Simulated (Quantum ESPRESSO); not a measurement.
## MnAlGe: where do free moments turn?

Aim: see whether a non-collinear arrangement of the moments of MnAlGe lies under the collinear ones.

Program: Quantum ESPRESSO 7.5. Level of theory: LDA; plane waves with GBRV 1.5 LDA potentials, no spin-orbit coupling. Results are calculated unless marked as measured.

### 1. Set-up

The structure is tetragonal, space group P4/nmm (No. 129). The conventional cell has a = 3.914 Å, b = 3.914 Å, c = 5.933 Å, α = 90.00°, β = 90.00°, γ = 90.00°. Nearest to Mn lie 4 Al at 2.54 Å and 4 Ge at 2.57 Å and 4 Mn at 2.77 Å. Nearest to Al lie 4 Mn at 2.54 Å and 5 Ge at 2.65 to 2.77 Å. Ge has 4 Mn at 2.57 Å and 5 Al at 2.65 to 2.77 Å nearest. Farther neighbours are not listed.

The cell comes from the Crystallography Open Database.

### 2. Start 1: collinear parallel

pw.in reads:

```
&CONTROL
  calculation = 'scf'
  prefix = 'pwscf'
  outdir = './tmp'
  pseudo_dir = './pseudo'
  disk_io = 'nowf'
/
&SYSTEM
  ibrav = 0
  celldm(1) = 8
  nat = 6
  ntyp = 3
  ecutwfc = 34
  ecutrho = 238
  nbnd = 86
  occupations = 'smearing'
  smearing = 'fd'
  degauss = 0.00999582
  noncolin = .true.
  starting_magnetization(1) = 0.2333
  angle1(1) = 0
  angle2(1) = 0
  starting_magnetization(2) = 0
  starting_magnetization(3) = 0
/
&ELECTRONS
  conv_thr = 1.2d-08
  electron_maxstep = 150
  mixing_beta = 0.3
/
ATOMIC_SPECIES
Mn     54.9380 mn_lda_v1.5.uspp.F.UPF
Al     26.9815 al_lda_v1.uspp.F.UPF
Ge     72.6300 ge_lda_v1.4.uspp.F.UPF
CELL_PARAMETERS alat
   0.9245485064732    0.0000000000000    0.0000000000000
   0.0000000000000    0.9245485064732    0.0000000000000
   0.0000000000000    0.0000000000000    1.4014681371756
ATOMIC_POSITIONS crystal
Mn      0.0000000000    0.0000000000    0.0000000000
Mn      0.5000000000    0.5000000000    0.0000000000
Al      0.5000000000    0.0000000000    0.7270000000
Al      0.0000000000    0.5000000000    0.2730000000
Ge      0.5000000000    0.0000000000    0.2800000000
Ge      0.0000000000    0.5000000000    0.7200000000
K_POINTS automatic
5 5 3 0 0 0
```

Run with:

```bash
$ OMP_NUM_THREADS=1 mpirun -n 4 pw.x -nk 4 -in pw.in > pw.out
```

What it wrote:

```text
Program PWSCF v.7.5 starts

     Message from routine setup:
     using ibrav=0 with symmetry is DISCOURAGED, use correct ibrav instead

     K-points division:     npool     =       4
     Subspace diagonalization in iterative solution of the eigenvalue problem:

     bravais-lattice index     =            0
     lattice parameter (alat)  =       8.0000  a.u.
     unit-cell volume          =     613.3560 (a.u.)^3
     number of atoms/cell      =            6
     number of atomic types    =            3
     number of electrons       =        64.00
     number of Kohn-Sham states=           86
     kinetic-energy cutoff     =      34.0000  Ry
     charge density cutoff     =     238.0000  Ry
     scf convergence threshold =      1.2E-08
     mixing beta               =       0.3000
     number of iterations used =            8  plain     mixing
     Exchange-correlation=  SLA  PZ   NOGX NOGC
                           (   1   1   0   0   0   0   0)
     Noncollinear calculation without spin-orbit

     celldm(1)=   8.000000  celldm(2)=   0.000000  celldm(3)=   0.000000
     celldm(4)=   0.000000  celldm(5)=   0.000000  celldm(6)=   0.000000

     crystal axes: (cart. coord. in units of alat)
               a(1) = (   0.924549   0.000000   0.000000 )
               a(2) = (   0.000000   0.924549   0.000000 )
               a(3) = (   0.000000   0.000000   1.401468 )

     reciprocal axes: (cart. coord. in units 2 pi/alat)
               b(1) = (  1.081609  0.000000  0.000000 )
               b(2) = (  0.000000  1.081609  0.000000 )
               b(3) = (  0.000000  0.000000  0.713537 )

     PseudoPot. # 1 for Mn read from file:
     mn_lda_v1.5.uspp.F.UPF
     Pseudo is Ultrasoft + core correction, Zval = 15.0

     PseudoPot. # 2 for Al read from file:
     al_lda_v1.uspp.F.UPF
     Pseudo is Ultrasoft + core correction, Zval =  3.0

     PseudoPot. # 3 for Ge read from file:
     ge_lda_v1.4.uspp.F.UPF
     Pseudo is Ultrasoft + core correction, Zval = 14.0

     atomic species   valence    mass     pseudopotential
     Mn               15.00    54.93800     Mn( 1.00)
     Al                3.00    26.98150     Al( 1.00)
     Ge               14.00    72.63000     Ge( 1.00)

     16 Sym. Ops., with inversion, found ( 8 have fractional translation)

   Cartesian axes

     site n.     atom                  positions (alat units)
         1        Mn     tau(   1) = (   0.0000000   0.0000000   0.0000000  )
         2        Mn     tau(   2) = (   0.4622743   0.4622743   0.0000000  )
         3        Al     tau(   3) = (   0.4622743   0.0000000   1.0188673  )
         4        Al     tau(   4) = (   0.0000000   0.4622743   0.3826008  )
         5        Ge     tau(   5) = (   0.4622743   0.0000000   0.3924111  )
         6        Ge     tau(   6) = (   0.0000000   0.4622743   1.0090571  )

     number of k points=    12  Fermi-Dirac smearing, width (Ry)=  0.0100
                       cart. coord. in units 2pi/alat
        k(    1) = (   0.0000000   0.0000000   0.0000000), wk =   0.0133333
        k(    2) = (   0.0000000   0.0000000   0.2378458), wk =   0.0266667
        k(    3) = (   0.0000000   0.2163218   0.0000000), wk =   0.0533333
        k(    4) = (   0.0000000   0.2163218   0.2378458), wk =   0.1066667
        k(    5) = (   0.0000000   0.4326436   0.0000000), wk =   0.0533333
        [... 7 further k-points ...]

     Dense  grid:    38015 G-vectors     FFT dimensions: (  40,  40,  60)

     Smooth grid:    16409 G-vectors     FFT dimensions: (  30,  30,  45)

     Check: negative core charge=   -0.000014
     Generating pointlists ...
     new r_m :   0.2475 (alat units)  1.9802 (a.u.) for type    1
     new r_m :   0.2475 (alat units)  1.9802 (a.u.) for type    2
     new r_m :   0.2501 (alat units)  2.0010 (a.u.) for type    3

     Initial potential from superposition of free atoms

     starting charge      62.9941, renormalised to      64.0000

 ==============================================================================
     atom number    1 relative position :    0.0000   0.0000   0.0000
     charge :    13.589387  (integrated on a sphere of radius 0.248)
     magnetization :          0.000000    0.000000    3.072686
     magnetization/charge:    0.000000    0.000000    0.226109
     polar coord.: r, theta, phi [deg] :     3.072686    0.000000  360.000000

 ==============================================================================

 ==============================================================================
     atom number    2 relative position :    0.4623   0.4623   0.0000
     charge :    13.589387  (integrated on a sphere of radius 0.248)
     magnetization :          0.000000    0.000000    3.072686
     magnetization/charge:    0.000000    0.000000    0.226109
     polar coord.: r, theta, phi [deg] :     3.072686    0.000000  360.000000

 ==============================================================================

 ==============================================================================
     atom number    3 relative position :    0.4623   0.0000   1.0189
     charge :     1.375536  (integrated on a sphere of radius 0.248)
     magnetization :          0.000000    0.000000    0.035907
[...]
atom number    5 relative position :    0.4623   0.0000   0.3924
     charge :    12.344427  (integrated on a sphere of radius 0.250)
     magnetization :          0.000000    0.000000    0.034865
     magnetization/charge:    0.000000    0.000000    0.002824
     polar coord.: r, theta, phi [deg] :     0.034865    0.000000  360.000000

 ==============================================================================

 ==============================================================================
     atom number    6 relative position :    0.0000   0.4623   1.0091
     charge :    12.344427  (integrated on a sphere of radius 0.250)
     magnetization :          0.000000    0.000000    0.034865
     magnetization/charge:    0.000000    0.000000    0.002824
     polar coord.: r, theta, phi [deg] :     0.034865    0.000000  360.000000

 ==============================================================================
     Starting wfcs are  104 randomized atomic wfcs

     Self-consistent Calculation

     iteration #  1     ecut=    34.00 Ry     beta= 0.30
     Davidson diagonalization with overlap
     ethr =  1.00E-02,  avg # of iterations =  3.5

     total energy              =    -861.80934063 Ry
     estimated scf accuracy    <       1.03843266 Ry

     total magnetization       =    -0.00     0.00     4.10 Bohr mag/cell
     absolute magnetization    =     4.79 Bohr mag/cell

     iteration #  2     ecut=    34.00 Ry     beta= 0.30
     Davidson diagonalization with overlap
     ethr =  1.62E-03,  avg # of iterations =  2.0

     total energy              =    -861.84751095 Ry
     estimated scf accuracy    <       0.25579268 Ry

     total magnetization       =     0.00     0.00     4.34 Bohr mag/cell
     absolute magnetization    =     4.97 Bohr mag/cell

     [... further iterations left out ...]

     iteration # 14     ecut=    34.00 Ry     beta= 0.30
     Davidson diagonalization with overlap
     ethr =  2.23E-10,  avg # of iterations =  3.1

     total energy              =    -861.92217379 Ry
     estimated scf accuracy    <       0.00000003 Ry

     total magnetization       =    -0.00     0.00     3.26 Bohr mag/cell
     absolute magnetization    =     3.68 Bohr mag/cell

     iteration # 15     ecut=    34.00 Ry     beta= 0.30
     Davidson diagonalization with overlap
     ethr =  4.61E-11,  avg # of iterations =  2.0

 ==============================================================================
     atom number    1 relative position :    0.0000   0.0000   0.0000
     charge :    13.522170  (integrated on a sphere of radius 0.248)
     magnetization :         -0.000000   -0.000000    1.646153
     magnetization/charge:   -0.000000   -0.000000    0.121737
     polar coord.: r, theta, phi [deg] :     1.646153    0.000000  360.000000

 ==============================================================================

 ==============================================================================
     atom number    2 relative position :    0.4623   0.4623   0.0000
     charge :    13.522170  (integrated on a sphere of radius 0.248)
     magnetization :          0.000000   -0.000000    1.646153
     magnetization/charge:    0.000000   -0.000000    0.121737
     polar coord.: r, theta, phi [deg] :     1.646153    0.000000  360.000000

 ==============================================================================

 ==============================================================================
     atom number    3 relative position :    0.4623   0.0000   1.0189
     charge :     1.253831  (integrated on a sphere of radius 0.248)
     magnetization :         -0.000000   -0.000000   -0.019197
     magnetization/charge:   -0.000000   -0.000000   -0.015311
     polar coord.: r, theta, phi [deg] :     0.019197  180.000000  360.000000

 ==============================================================================

 ==============================================================================
     atom number    4 relative position :    0.0000   0.4623   0.3826
     charge :     1.253831  (integrated on a sphere of radius 0.248)
     magnetization :          0.000000    0.000000   -0.019197
     magnetization/charge:    0.000000    0.000000   -0.015311
     polar coord.: r, theta, phi [deg] :     0.019197  180.000000  360.000000

 ==============================================================================

 ==============================================================================
     atom number    5 relative position :    0.4623   0.0000   0.3924
     charge :    12.123701  (integrated on a sphere of radius 0.250)
     magnetization :         -0.000000   -0.000000   -0.042425
     magnetization/charge:   -0.000000   -0.000000   -0.003499
     polar coord.: r, theta, phi [deg] :     0.042425  180.000000  360.000000

 ==============================================================================

 ==============================================================================
     atom number    6 relative position :    0.0000   0.4623   1.0091
     charge :    12.123701  (integrated on a sphere of radius 0.250)
     magnetization :          0.000000    0.000000   -0.042425
     magnetization/charge:    0.000000    0.000000   -0.003499
     polar coord.: r, theta, phi [deg] :     0.042425  180.000000  360.000000

 ==============================================================================

     End of self-consistent calculation

     [... lines left out ...]
     the Fermi energy is    11.8261 ev

!    total energy              =    -861.92217382 Ry
     estimated scf accuracy    <          1.6E-09 Ry
     smearing contrib. (-TS)   =      -0.01644979 Ry
     internal energy E=F+TS    =    -861.90572403 Ry

     The total energy is F=E-TS. E is the sum of the following terms:
     one-electron contribution =    -582.31062540 Ry
     hartree contribution      =     334.68462942 Ry
     xc contribution           =    -175.68066014 Ry
     ewald contribution        =    -438.59906791 Ry

     total magnetization       =     0.00    -0.00     3.26 Bohr mag/cell
     absolute magnetization    =     3.68 Bohr mag/cell

     convergence has been achieved in  15 iterations

=------------------------------------------------------------------------------=
   JOB DONE.
=------------------------------------------------------------------------------=
```

Wall time 27 s (4 MPI ranks of Intel Xeon 6975P-C (Granite Rapids), shared host); peak memory 0.59 GiB.

Spin moment in the atom's sphere by atom:

```
atom  x (μB)  y (μB)  z (μB)  size
 Mn1    0.00    0.00    1.65  1.65
 Mn2    0.00    0.00    1.65  1.65
 Al3    0.00    0.00   -0.02  0.02
 Al4    0.00    0.00   -0.02  0.02
 Ge5    0.00    0.00   -0.04  0.04
 Ge6    0.00    0.00   -0.04  0.04
```

Read from the output:

```
smearing term TS       : 0.2238 eV
magnetization          : 0, 0, 3.265 μB
absolute magnetization : 3.681 μB
final state            : ferromagnetic
```

### 3. Start 2: collinear alternating

pw.in: that of step 2 with these lines changed.

```diff
@@ -11,3 +11,3 @@
   nat = 6
-  ntyp = 3
+  ntyp = 4
   ecutwfc = 34
@@ -22,4 +22,7 @@
   angle2(1) = 0
-  starting_magnetization(2) = 0
+  starting_magnetization(2) = 0.2333
+  angle1(2) = 180
+  angle2(2) = 0
   starting_magnetization(3) = 0
+  starting_magnetization(4) = 0
 /
@@ -31,3 +34,4 @@
 ATOMIC_SPECIES
-Mn     54.9380 mn_lda_v1.5.uspp.F.UPF
+Mn1    54.9380 mn_lda_v1.5.uspp.F.UPF
+Mn2    54.9380 mn_lda_v1.5.uspp.F.UPF
 Al     26.9815 al_lda_v1.uspp.F.UPF
@@ -39,4 +43,4 @@
 ATOMIC_POSITIONS crystal
-Mn      0.0000000000    0.0000000000    0.0000000000
-Mn      0.5000000000    0.5000000000    0.0000000000
+Mn1     0.0000000000    0.0000000000    0.0000000000
+Mn2     0.5000000000    0.5000000000    0.0000000000
 Al      0.5000000000    0.0000000000    0.7270000000
```

What it wrote:

```text
     [... lines left out ...]
Program PWSCF v.7.5 starts
     [... lines left out ...]
     number of atoms/cell      =            6
     [... lines left out ...]
     number of electrons       =        64.00
     number of Kohn-Sham states=           86
     kinetic-energy cutoff     =      34.0000  Ry
     charge density cutoff     =     238.0000  Ry
     scf convergence threshold =      1.2E-08
     [... lines left out ...]
     Noncollinear calculation without spin-orbit
     [... lines left out ...]
      8 Sym. Ops. (no inversion) found
     [... lines left out ...]
     number of k points=    15  Fermi-Dirac smearing, width (Ry)=  0.0100
     [... lines left out ...]
     iteration # 22     ecut=    34.00 Ry     beta= 0.30
     [... lines left out ...]
     atom number    1 relative position :    0.0000   0.0000   0.0000
     [... lines left out ...]
     magnetization :         -0.000000   -0.000000    1.493611
     [... lines left out ...]
     atom number    2 relative position :    0.4623   0.4623   0.0000
     [... lines left out ...]
     magnetization :         -0.000000   -0.000000   -1.495468
     [... lines left out ...]
     atom number    3 relative position :    0.4623   0.0000   1.0189
     [... lines left out ...]
     magnetization :          0.000000    0.000000   -0.000000
     [... lines left out ...]
     atom number    4 relative position :    0.0000   0.4623   0.3826
     [... lines left out ...]
     magnetization :          0.000000   -0.000000   -0.000000
     [... lines left out ...]
     atom number    5 relative position :    0.4623   0.0000   0.3924
     [... lines left out ...]
     magnetization :          0.000000    0.000000    0.000009
     [... lines left out ...]
     atom number    6 relative position :    0.0000   0.4623   1.0091
     [... lines left out ...]
     magnetization :          0.000000   -0.000000    0.000009
     [... lines left out ...]
     the Fermi energy is    11.7703 ev
!    total energy              =    -861.90515804 Ry
     estimated scf accuracy    <          5.3E-09 Ry
     smearing contrib. (-TS)   =      -0.02888985 Ry
     [... lines left out ...]
     total magnetization       =    -0.00     0.00    -0.00 Bohr mag/cell
     absolute magnetization    =     3.38 Bohr mag/cell
     convergence has been achieved in  22 iterations
```

Elapsed: 41 s, on 4 MPI ranks; peak memory 0.62 GiB; 2.7 min of CPU time.

Spin moment in the atom's sphere by atom:

```
atom  x (μB)  y (μB)  z (μB)  size
 Mn1    0.00    0.00    1.49  1.49
 Mn2    0.00    0.00   -1.50  1.50
 Al3    0.00    0.00    0.00  0.00
 Al4    0.00    0.00    0.00  0.00
 Ge5    0.00    0.00    0.00  0.00
 Ge6    0.00    0.00    0.00  0.00
```

Read from the output:

```yaml
smearing_term_ts: 0.3931 eV
magnetization: 0, 0, -0.002 μB
absolute_magnetization: 3.385 μB
final_state: antiferromagnetic
```

### 4. Start 3: random 1

pw.in: that of step 3 with these lines changed.

```diff
@@ -19,10 +19,11 @@
   noncolin = .true.
-  starting_magnetization(1) = 0.2333
-  angle1(1) = 0
-  angle2(1) = 0
-  starting_magnetization(2) = 0.2333
-  angle1(2) = 180
-  angle2(2) = 0
+  starting_magnetization(1) = 0.2334
+  angle1(1) = 135.139
+  angle2(1) = 93.819
+  starting_magnetization(2) = 0.2334
+  angle1(2) = 92.636
+  angle2(2) = 31.16
   starting_magnetization(3) = 0
   starting_magnetization(4) = 0
+  nosym = .true.
 /
```

What it wrote:

```text
     [... lines left out ...]
Program PWSCF v.7.5 starts
     [... lines left out ...]
     number of atoms/cell      =            6
     [... lines left out ...]
     number of electrons       =        64.00
     number of Kohn-Sham states=           86
     kinetic-energy cutoff     =      34.0000  Ry
     charge density cutoff     =     238.0000  Ry
     scf convergence threshold =      1.2E-08
     [... lines left out ...]
     Noncollinear calculation without spin-orbit
     [... lines left out ...]
     No symmetry found
     [... lines left out ...]
     number of k points=    75  Fermi-Dirac smearing, width (Ry)=  0.0100
     [... lines left out ...]
     iteration # 21     ecut=    34.00 Ry     beta= 0.30
     [... lines left out ...]
     atom number    1 relative position :    0.0000   0.0000   0.0000
     [... lines left out ...]
     magnetization :          0.806065    1.220497   -0.755562
     [... lines left out ...]
     atom number    2 relative position :    0.4623   0.4623   0.0000
     [... lines left out ...]
     magnetization :          0.809111    1.219929   -0.753384
     [... lines left out ...]
     atom number    3 relative position :    0.4623   0.0000   1.0189
     [... lines left out ...]
     magnetization :         -0.009426   -0.014242    0.008806
     [... lines left out ...]
     atom number    4 relative position :    0.0000   0.4623   0.3826
     [... lines left out ...]
     magnetization :         -0.009426   -0.014242    0.008806
     [... lines left out ...]
     atom number    5 relative position :    0.4623   0.0000   0.3924
     [... lines left out ...]
     magnetization :         -0.020821   -0.031459    0.019452
     [... lines left out ...]
     atom number    6 relative position :    0.0000   0.4623   1.0091
     [... lines left out ...]
     magnetization :         -0.020821   -0.031459    0.019452
     [... lines left out ...]
     the Fermi energy is    11.8262 ev
!    total energy              =    -861.92217380 Ry
     estimated scf accuracy    <       0.00000001 Ry
     smearing contrib. (-TS)   =      -0.01644838 Ry
     [... lines left out ...]
     total magnetization       =     1.60     2.42    -1.50 Bohr mag/cell
     absolute magnetization    =     3.68 Bohr mag/cell
     convergence has been achieved in  21 iterations
```

Run time: 2.8 min. Hardware: 4 MPI ranks; peak memory 0.93 GiB.

Spin moment in the atom's sphere by atom:

```
atom  x (μB)  y (μB)  z (μB)  size
 Mn1    0.81    1.22   -0.76  1.65
 Mn2    0.81    1.22   -0.75  1.65
 Al3   -0.01   -0.01    0.01  0.02
 Al4   -0.01   -0.01    0.01  0.02
 Ge5   -0.02   -0.03    0.02  0.04
 Ge6   -0.02   -0.03    0.02  0.04
```

This step gave:

```
smearing term TS       : 0.2238 eV
magnetization          : 1.602, 2.42, -1.496 μB
absolute magnetization : 3.682 μB
final state            : ferromagnetic
```

(Continued in part 2 of 2.)

[Logs and program files are shortened in this print: banners, set-up blocks, solver, clock and traceback lines can be left out without a mark of their own.]

[Logs are printed without paths, hosts, clocks, repeated set-up lines and the standing remarks that a program may print on its own settings, such as how far it seeks lower states.]

[Hosts, paths, dates, database ids (printed as entryN), source tags and the programs' standing remarks are cut or masked in the printed files.]

[Where a cell is said to come from a database of computed structures, the database is the Materials Project.]
